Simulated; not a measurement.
# 1T-NbSTe monolayer in a perpendicular field

Wanted: the out-of-plane response of the 1T-NbSTe monolayer. A positive field points along +c.

Program: an electronic-structure code. Level of theory: plane-wave DFT, PBE-D3(BJ), built-in PAW (set soft_1); PAW set soft_1. Results are calculated unless marked as measured.

### 1. Starting point

The cell holds 3 atoms: 1 Te, 1 Nb and 1 S. Its edges and angles: a = 3.724 Å, b = 3.724 Å, c = 37.574 Å, α = 90.0°, β = 90.0°, γ = 120.0°. Vacuum lies along c.

### 2. Relaxing the slab

The starting cell is a guess, so the in-plane lattice and the atoms are relaxed first, with the slab cut off from its images along the normal.

input.yaml

```yaml
crystal:
  lattice:
    - [3.723864, 0.0, 0.0]
    - [-1.861932, 3.2249608242, 0.0]
    - [0.0, 0.0, 37.5739510811]
  atoms:
    - { symbol: Te, position: [0.6666666667, 0.3333333333, 0.4564332338] }
    - { symbol: Nb, position: [0.0, 0.0, 0.5072725113], spin: 1.0 }
    - { symbol: S, position: [0.3333333333, 0.6666666667, 0.5435667662] }
  periodic: [true, true, false]
magnetization:
  spin_polarized: true
kpoints:
  mp_grid: { grid: [12, 12, 1] }
hamiltonian:
  xc: pbe
  dispersion: d3bj
  pseudopotentials: { kind: paw, paw: { folder: soft_1 } }
scf:
  occupations: { method: fermi_dirac, width: 0.05 }
  convergence: { dr2_threshold: 1.0e-09 }
relax:
  f_tol: 0.004
  max_steps: 90
  cell: {}
output:
  write_potential: true
  write_density: true
  volumetric_format: npy
```

The run is started by

```bash
$ dft run input.yaml --threads 2 --pin off --max-ram 3072MiB --backend cpu --events-out ev --progress --plain --runs-dir out
```

Numbers of over 12 decimals in the logs are rounded to 6 here.

Log:

```text
Warning: relax.cell: scf.convergence.dr2_threshold = 1e-9 eV is looser than the 1.70263214704e-10 eV advised for a relaxation that steers and ends on the stress (1e-10 eV for each atom of the cell: 3, times the square of relax.cell.stress_2d_tol = 0.05 N/m over 13.3 Å (the atoms' height at the walk's start and 5 Å past either face), 3.767e-2 GPa, over a crystal's default 0.05). What an SCF threshold leaves in a stress goes as its square root, and in the free energy as the threshold itself, and one threshold admits the most on a small cell: [figures from the program's tests cut] Set scf.convergence.dr2_threshold to 1.70263214704e-10 eV or tighter. [rest of the remark cut]
Engine: dft, aarch64-unknown-linux-gnu
Pseudopotentials: kind: paw
Pseudopotential: Te, paw, valence charge 16, recommended cutoff 420 eV (normal), soft_1/Te.paw
Pseudopotential: Nb, paw, valence charge 13, recommended cutoff 420 eV (normal), soft_1/Nb.paw
Pseudopotential: S, paw, valence charge 6, recommended cutoff 420 eV (normal), soft_1/S.paw
Functional definition: PBE
  parameter kappa = 0.804
  parameter beta = 0.066725
  exchange = pbe_x(kappa = kappa, mu = beta*pi^2/3)
  correlation = pbe_c(beta = beta)
Crystal: 3 atoms, lattice volume = 451.237 Å³
Basis set: ecut = 420 eV, 8861 PW (Γ), exchange–correlation on 50×50×512 points (8 copies of the dense FFT grid, shifted against one another)
Bands: 22, of which v1, the nominal top of the filled ones, is band 18 counted from 1 (17 counted from 0)
Symmetry: 6 space group operations
Space group: P3m1 (ITA 156), of the structure as read, at distance tolerance 7.7e-5 Å
Magnetic group: BNS 156.49 (UNI 1279), of the structure as read, at distance tolerance 7.7e-5 Å
k-points: 19 of 144 (time reversal used)
Non-local potential: Te, projectors of the file, l = 0: 2, l = 1: 2, l = 2: 2, l = 3: 1
Non-local potential: Nb, projectors of the file, l = 0: 3, l = 1: 2, l = 2: 2, l = 3: 1
Non-local potential: S, projectors of the file, l = 0: 2, l = 1: 2, l = 2: 1
PAW form: soft (Blöchl's): semilocal exchange-correlation on the pseudo side does not see the compensation charge
PAW one-centre angular grid: Te, 590 points (default); XC on 64 Gauss nodes
PAW one-centre angular grid: Nb, 590 points (default); XC on 64 Gauss nodes
PAW one-centre angular grid: S, 110 points (default); XC on 64 Gauss nodes
Initial density: superposition of atomic densities (neutral atoms: chi_scale 0, normalization atom)
Starting moments: Σ|m| = 1 μB on 1 of 3 sites
Initial wavefunctions: pseudopotential atomic-orbital guess
Functional: x = pbe(κ = 0.804, μ = 0.219515), c = pbe(β = 0.066725)
SCF iter   1: F=—  HF=-12437.647446 eV  |F-HF|=—  |Δ(HF+E_count)|=         —  Δρ=1.24e-2 (↑1.24e-2 ↓1.03e-2)  dr2=4.35e0  dr2_m=2.12e-2  M=0.710 μB ∫|m|=0.832 μB  β_m=0.30  ethr=3.10e-3  ⟨swp⟩=16.6  Hψ=7331  notcnv=0
Mixer restart at iter 1: flushing history
preconditioner: auto → LDOS  [metal: Δε(μ)=0.113 eV  Ē_g=7.365 eV  σ=0.050 eV  W_gap=0.49  n_scr=20 (ndim 8)  ℏωp=7.2 eV  f_vac=0.797  D(μ)=1.55/eV (n_scr^D=8)]
spin=Collinear: LDOS preconditioning applied to the charge; magnetization (m = ρ↑ − ρ↓) channel mixes plain (no charge-response kernel on spin).
SCF iter   2: F=—  HF=-12437.262458 eV  |F-HF|=—  |Δ(HF+E_count)|=   3.85e-1  Δρ=7.58e-3 (↑7.58e-3 ↓6.42e-3)  dr2=1.54e0  dr2_m=1.02e-2  M=0.686 μB ∫|m|=0.818 μB  β_m=0.50  ethr=3.10e-3  ⟨swp⟩=3.7  Hψ=1803  notcnv=0
SCF iter   3: F=—  HF=-12437.266593 eV  |F-HF|=—  |Δ(HF+E_count)|=   4.13e-3  Δρ=2.22e-3 (↑2.07e-3 ↓2.22e-3)  dr2=3.78e-2  dr2_m=1.12e-3  M=0.648 μB ∫|m|=0.772 μB  β_m=0.69  ethr=3.10e-3  ⟨swp⟩=3.4  Hψ=1845  notcnv=0
SCF iter   4: F=—  HF=-12437.282729 eV  |F-HF|=—  |Δ(HF+E_count)|=         —  Δρ=1.26e-3 (↑1.26e-3 ↓6.62e-4)  dr2=8.32e-3  dr2_m=2.88e-3  M=0.540 μB ∫|m|=0.638 μB  β_m=0.69  ethr=1.08e-4  ⟨swp⟩=3.1  Hψ=2313  notcnv=0
SCF iter   5: F=—  HF=-12437.281591 eV  |F-HF|=—  |Δ(HF+E_count)|=   1.14e-3  Δρ=5.30e-4 (↑4.88e-4 ↓5.30e-4)  dr2=6.65e-5  dr2_m=1.06e-3  M=0.503 μB ∫|m|=0.590 μB  β_m=0.85  ethr=2.38e-5  ⟨swp⟩=3.1  Hψ=1891  notcnv=0
SCF iter   6: F=—  HF=-12437.282759 eV  |F-HF|=—  |Δ(HF+E_count)|=   1.17e-3  Δρ=4.06e-4 (↑4.06e-4 ↓3.61e-4)  dr2=1.28e-4  dr2_m=5.97e-4  M=0.420 μB ∫|m|=0.490 μB  β_m=0.58  ethr=1.90e-7  ⟨swp⟩=5.2  Hψ=2424  notcnv=0
SCF iter   7: F=—  HF=-12437.283696 eV  |F-HF|=—  |Δ(HF+E_count)|=   9.37e-4  Δρ=2.70e-4 (↑2.70e-4 ↓2.30e-4)  dr2=6.49e-5  dr2_m=2.49e-4  M=0.318 μB ∫|m|=0.369 μB  β_m=0.45  ethr=1.90e-7  ⟨swp⟩=4.1  Hψ=2195  notcnv=0
SCF iter   8: F=—  HF=-12437.284317 eV  |F-HF|=—  |Δ(HF+E_count)|=   6.21e-4  Δρ=1.09e-4 (↑1.09e-4 ↓1.07e-4)  dr2=1.35e-5  dr2_m=4.30e-5  M=0.205 μB ∫|m|=0.234 μB  β_m=0.74  ethr=1.86e-7  ⟨swp⟩=4.6  Hψ=2453  notcnv=0
SCF iter   9: F=—  HF=-12437.284544 eV  |F-HF|=—  |Δ(HF+E_count)|=   2.26e-4  Δρ=3.83e-5 (↑3.19e-5 ↓3.83e-5)  dr2=1.24e-5  dr2_m=3.44e-6  M=0.110 μB ∫|m|=0.123 μB  β_m=0.82  ethr=3.86e-8  ⟨swp⟩=5.0  Hψ=2739  notcnv=0
SCF iter  10: F=—  HF=-12437.284556 eV  |F-HF|=—  |Δ(HF+E_count)|=   1.27e-5  Δρ=1.52e-5 (↑1.35e-5 ↓1.52e-5)  dr2=8.04e-7  dr2_m=7.00e-7  M=0.078 μB ∫|m|=0.088 μB  β_m=0.90  ethr=3.53e-8  ⟨swp⟩=4.1  Hψ=2078  notcnv=0
SCF iter  11: F=—  HF=-12437.284558 eV  |F-HF|=—  |Δ(HF+E_count)|=   1.80e-6  Δρ=5.51e-6 (↑5.05e-6 ↓5.51e-6)  dr2=1.52e-7  dr2_m=8.60e-8  M=0.065 μB ∫|m|=0.074 μB  β_m=0.91  ethr=2.30e-9  ⟨swp⟩=5.4  Hψ=2702  notcnv=0
SCF iter  12: F=—  HF=-12437.284558 eV  |F-HF|=—  |Δ(HF+E_count)|=   4.20e-7  Δρ=2.35e-6 (↑2.35e-6 ↓2.06e-6)  dr2=4.09e-8  dr2_m=1.54e-8  M=0.060 μB ∫|m|=0.068 μB  β_m=0.86  ethr=4.34e-10  ⟨swp⟩=4.5  Hψ=2384  notcnv=0
SCF iter  13: F=—  HF=-12437.284558 eV  |F-HF|=—  |Δ(HF+E_count)|=   2.61e-8  Δρ=1.20e-6 (↑1.20e-6 ↓1.08e-6)  dr2=4.02e-9  dr2_m=5.00e-9  M=0.058 μB ∫|m|=0.065 μB  β_m=0.87  ethr=1.17e-10  ⟨swp⟩=4.2  Hψ=2088  notcnv=0
SCF iter  14: F=—  HF=-12437.284559 eV  |F-HF|=—  |Δ(HF+E_count)|=   4.25e-8  Δρ=8.14e-7 (↑7.82e-7 ↓8.14e-7)  dr2=7.99e-10  dr2_m=2.59e-9  M=0.056 μB ∫|m|=0.064 μB  β_m=0.94  ethr=1.15e-11  ⟨swp⟩=5.3  Hψ=2769  notcnv=0
SCF iter  15: F=—  HF=-12437.284559 eV  |F-HF|=—  |Δ(HF+E_count)|=   4.26e-8  Δρ=4.61e-7 (↑4.26e-7 ↓4.61e-7)  dr2=5.76e-10  dr2_m=7.57e-10  M=0.054 μB ∫|m|=0.060 μB  β_m=0.93  ethr=2.28e-12  ⟨swp⟩=6.1  Hψ=3068  notcnv=0
SCF iter  16: F=—  HF=-12437.284559 eV  |F-HF|=—  |Δ(HF+E_count)|=   2.20e-8  Δρ=9.38e-8 (↑9.38e-8 ↓8.85e-8)  dr2=4.26e-11  dr2_m=2.57e-11  M=0.050 μB ∫|m|=0.056 μB  β_m=0.97  ethr=1.64e-12  ⟨swp⟩=6.3  Hψ=3245  notcnv=0
[...]
relax step   5: F+E_penalty+E_count = -12437.56970962 eV  Δ(F+E_penalty+E_count) = -3.220e-3 eV  max|allowed force component| = 3.575e-2 eV/Å  Δτ_max = 0.0206 Å  P = -0.091 N/m  Ω = 396.102 Å³  energy of the carried Pulay correction = +1.272e-3 eV  fix = [c, alpha, beta]  reactions: c -0.000 N/m  (10 SCF iters, accepted)
[...]
relax step   6: F+E_penalty+E_count = -12437.56979826 eV  Δ(F+E_penalty+E_count) = -8.863e-5 eV  max|allowed force component| = 6.252e-3 eV/Å  Δτ_max = 0.0020 Å  P = +0.011 N/m  Ω = 395.690 Å³  energy of the carried Pulay correction = +1.282e-3 eV  fix = [c, alpha, beta]  reactions: c +0.000 N/m  (9 SCF iters, accepted)
[...]
relax step   7: F+E_penalty+E_count = -12437.56979912 eV  Δ(F+E_penalty+E_count) = -8.633e-7 eV  max|allowed force component| = 6.815e-5 eV/Å  Δτ_max = 0.0003 Å  P = -0.000 N/m  Ω = 395.739 Å³  energy of the carried Pulay correction = +1.281e-3 eV  fix = [c, alpha, beta]  reactions: c -0.000 N/m  (6 SCF iters, accepted)
Basis set: ecut = 420 eV, 7691 PW (Γ), exchange–correlation on 48×48×512 points (8 copies of the dense FFT grid, shifted against one another)
Initial wavefunctions: pseudopotential atomic-orbital guess (no wavefunctions were taken with the density)
iter 1 solved again at ethr=3.09e-7 eV; its pass at ethr=3.10e-3 eV (dr2=1.08e-4 eV) is discarded
SCF iter   1: F=—  HF=-12437.568723 eV  |F-HF|=—  |Δ(HF+E_count)|=         —  Δρ=2.56e-5 (↑2.56e-5 ↓2.56e-5)  dr2=1.98e-6  dr2_m=1.48e-11  M=-0.000 μB ∫|m|=0.000 μB  β_m=0.65  ethr=3.09e-7  ⟨swp⟩=6.9  Hψ=11558  notcnv=0
spin=Collinear: LDOS preconditioning applied to the charge; magnetization (m = ρ↑ − ρ↓) channel mixes plain (no charge-response kernel on spin).
SCF iter   2: F=—  HF=-12437.568697 eV  |F-HF|=—  |Δ(HF+E_count)|=   2.54e-5  Δρ=8.31e-6 (↑8.31e-6 ↓8.31e-6)  dr2=2.23e-7  dr2_m=7.92e-12  M=-0.000 μB ∫|m|=0.000 μB  β_m=0.53  ethr=5.66e-9  ⟨swp⟩=3.1  Hψ=1744  notcnv=0
SCF iter   3: F=—  HF=-12437.568698 eV  |F-HF|=—  |Δ(HF+E_count)|=   4.26e-7  Δρ=3.08e-6 (↑3.08e-6 ↓3.08e-6)  dr2=4.31e-8  dr2_m=6.39e-12  M=-0.000 μB ∫|m|=0.000 μB  β_m=0.60  ethr=6.36e-10  ⟨swp⟩=3.6  Hψ=1921  notcnv=0
SCF iter   4: F=—  HF=-12437.568698 eV  |F-HF|=—  |Δ(HF+E_count)|=   1.03e-7  Δρ=7.08e-7 (↑7.05e-7 ↓7.08e-7)  dr2=1.24e-8  dr2_m=6.42e-12  M=-0.000 μB ∫|m|=0.000 μB  β_m=0.77  ethr=1.23e-10  ⟨swp⟩=2.9  Hψ=1623  notcnv=0
SCF iter   5: F=—  HF=-12437.568698 eV  |F-HF|=—  |Δ(HF+E_count)|=   1.21e-8  Δρ=1.57e-7 (↑1.41e-7 ↓1.57e-7)  dr2=9.12e-10  dr2_m=3.69e-12  M=-0.000 μB ∫|m|=0.000 μB  β_m=0.66  ethr=3.55e-11  ⟨swp⟩=2.7  Hψ=1497  notcnv=0
SCF iter   6: F=-12437.568698 eV  HF=-12437.568698 eV  |F-HF|=1.65e-9  |Δ(HF+E_count)|=   2.66e-9  Δρ=5.01e-8 (↑3.22e-8 ↓5.01e-8)  dr2=1.13e-10  dr2_m=8.19e-13  M=-0.000 μB ∫|m|=0.000 μB  ethr=2.61e-12  ⟨swp⟩=11.9  Hψ=7239  notcnv=0
the starting moments were not kept: the SCF closed with an absolute magnetisation of 1.4e-5 μB, where they sum to 1 μB in size (1 site). That is at most 0.1 of that sum. Measured as dr2_m measures the in/out step, that magnetisation stands 3.4e-11 eV from none, at or under the dr2_threshold of 1.0e-9 eV: it is no larger than a step whose dr2_m would equal this threshold.
SCF 8 converged in 6 iterations: F = -12437.568698 eV  dr2 = 1.13e-10
relax step   8: F+E_penalty+E_count = -12437.56869774 eV  Δ(F+E_penalty+E_count) = +1.101e-3 eV  max|allowed force component| = 4.013e-4 eV/Å  Δτ_max = 0.0000 Å  P = -0.006 N/m  Ω = 395.739 Å³  fix = [c, alpha, beta]  reactions: c -0.000 N/m  stress off target by 5.57e-3 N/m on what of the cell is left free  SCF on the basis re-selected at this cell (its energy is not comparable with the rows above)  (6 SCF iters)
basis re-selected at this cell: Δ(F+E_penalty+E_count) = +1.101e-3 eV, ΔP = -0.005 N/m vs the last step (what re-selecting the basis moved, of the pressure what is left beyond the Pulay correction that the steps carried, after the strain that the cell walked since its last selection, with what the two solves' SCF thresholds leave and, on support functions, any second-order correction that the steps lacked; it is no measure of the basis error at this ecutwfc). The dense FFT grid was sized anew with the basis: this SCF ran on 24×24×256 points, the steps before it on 25×25×256, so part of this shift can come from that change (see relax.cell in the input reference). [rest of the remark cut]
WARN: The output density's exchange-correlation potential varies sharply where the density is thin. Do not read a vacuum level from v_tot or v_xc, or from such a field of the output density. On a cell that repeats whose density bears no net charge and no dipole along the vacuum's axis use v_es (v_loc + v_h of the components); under efield.dipole_correction with no amplitude use v_es + v_field, which holds any externa [...]
SCF converged after 6 iterations
Magnetization: -0.0000 μB (17.5000 up, 17.5000 down)
Absolute magnetization: 0.0000 μB (∫|ρ↑−ρ↓|, with the PAW one-centre terms)
Spin contamination: 0.0000 ħ² per cell (⟨S²⟩ above its minimum at these occupations)
Per-site moments (μB) at R_I (Å): [(2.1239379528241644e-7, 1.161031), (-7.729213969153432e-6, 1.015763), (-7.007246719627825e-7, 1.015763)]
Free energy (F): -12437.568698 eV
Harris-Foulkes:  -12437.568698 eV  (|F-HF|=1.65e-9)
Internal energy: -12437.544465 eV  (E = F + TS)
E sigma→0 (E₀):  -12437.556581 eV
Entropy (-TS):   -0.024233 eV (-8.078 meV/atom)
Fermi energy:    -4.742829 eV
--- Per-component energies (eV) ---
  E_band       = -925.146781
  E_kinetic    = 650.422675
  E_local      = -84367.378904  (includes V_loc(G=0)·N_el)
  E_nonlocal   = 194.961442
  E_hartree    = 41752.805454
  E_xc         = -376.898964
  E_vxc        = -385.021963  (∫ρ·V_xc dr)
  E_paw        = -8362.240923  (= ΣΔE_a)
  E_vpaw       = -523.741418  (= ΣTr[D̂ρ^β])
  E_aug_tail   = 0.000132  (compensation charges beyond the density's cutoff)
  E_ewald      = 38071.827719
  E_disp       = -1.043095  (pairwise vdW)
  E_smearing   = -0.024233  (= −TS)
  E_closure    = -0.000000  (closes the sum)
  Σ components = -12437.568698   (vs F -12437.568698, Δ=0.00e0)
--- Forces (eV/Å), atoms counted from 1 ---
  atom   1  Te     0.00000000    -0.00000000    -0.00040139
  atom   2  Nb    -0.00000000    -0.00000000     0.00004378
  atom   3  S      0.00000000    -0.00000000     0.00035730
  max |Σ_I F_I| component: 3.10e-7 eV/Å
--- 2D stress c σ (N/m, compression-positive) ---
       -0.005573      -0.000000      -0.000000
        0.000000      -0.005573      -0.000000
       -0.000000      -0.000000      -0.000000
  P = ½ c Tr σ = -0.0056 N/m
--- Band table (eV; the first three rows and the last of 38) ---
  k-point 0 ↑: bands = [... 14 lower, -7.4966, -4.7430, -4.7430, -4.3902, -3.8996, -3.8996, -1.1400, -0.8578]
  k-point 1 ↑: bands = [... 14 lower, -7.2103, -5.2831, -5.0110, -4.5518, -3.6880, -3.6385, -1.3600, -0.9876]
  k-point 2 ↑: bands = [... 14 lower, -6.9986, -6.3988, -5.3796, -4.7461, -3.6119, -3.3149, -1.8687, -1.1257]
  k-point 18 ↓: bands = [... 14 lower, -8.0159, -7.9320, -7.6233, -3.9053, -3.6403, -3.5381, -1.3808, -0.8165]
  the weakly bound empty levels are not read free of the cell's end (no_gap_told)
--- Relaxed structure (7 steps of the walk, 7 accepted, 1 SCFs on fresh bases) ---
  F+E_penalty+E_count = -12437.56869774 eV   max|allowed force component| = 4.013e-4 eV/Å   (the final SCF, on the basis selected at the relaxed cell)
  cell:  # Å, volume = 395.7388 Å³
    - [3.487350, 0, 0]
    - [-1.743675, 3.020134, 0]
    - [0, 0, 37.5739510811]
  atoms:
    - { symbol: Te, position: [0.666667, 0.333333, 0.454951] }
    - { symbol: Nb, position: [0, 0, 0.507295] }
    - { symbol: S, position: [0.333333, 0.666667, 0.545026] }
```

Wall time 3.4 min (2 threads of Arm Neoverse V1, shared host); peak memory 0.81 GiB; 6.7 min of CPU time.

Step by step:

| step | energy less that of the first step (eV) | largest force component (eV/Å) | volume (Å³) |
| --- | --- | --- | --- |
| 1 | 0.0000 | 0.6016 | 451.24 |
| 2 | -0.2434 | 0.6689 | 409.22 |
| 3 | -0.2540 | 0.3965 | 382.18 |
| 4 | -0.2819 | 0.2444 | 397.31 |
| 5 | -0.2852 | 0.0357 | 396.10 |
| 6 | -0.2852 | 0.0063 | 395.69 |
| 7 | -0.2852 | 0.0001 | 395.74 |
| 8* | -0.2841 | 0.0004 | 395.74 |

Relaxation steps marked * repeat the geometry before them on a plane-wave basis chosen anew for their cell, so energy and pressure can jump there.

Forces are held to the 6 operations that the run works with; a distortion that breaks them can't arise in this run.

| cell as run | before | after | change |
| --- | --- | --- | --- |
| a (Å) | 3.724 | 3.487 | -6.4 % |
| b (Å) | 3.724 | 3.487 | -6.4 % |

The atoms that moved most (Å, along periodic axes as changes of fractional coordinates times the final cell, across vacuum about the mean position):

| atom | dx | dy | dz | length |
| --- | --- | --- | --- | --- |
| Te1 | 0.000 | 0.000 | -0.056 | 0.056 |
| S3 | 0.000 | 0.000 | 0.055 | 0.055 |

The relaxed structure:

```xyz
3
Lattice="3.4874 0.0000 0.0000 -1.7437 3.0201 0.0000 0.0000 0.0000 37.5740" Properties=species:S:1:pos:R:3
Te    1.7437    1.0067   17.0943
Nb    0.0000    0.0000   19.0611
S     0.0000    2.0134   20.4788
```

This step gave:

```
energy at zero smearing : -12437.5566 eV
```

The lattice constant a goes from 3.724 to 3.487 Å.

(Part 1 of 2 ends here.)

[Logs are printed without paths, hosts, clocks, repeated set-up lines and the standing remarks that a program may print on its own settings, such as how far it seeks lower states.]

[Hosts, paths, dates, database ids (printed as entryN), source tags and the programs' standing remarks are cut or masked in the printed files.]

[Maps of the electrostatic potential energy from the program leave out the sawtooth potential of an applied field or a dipole correction, so their vacuum need not be flat; planar profiles and work functions include it.]
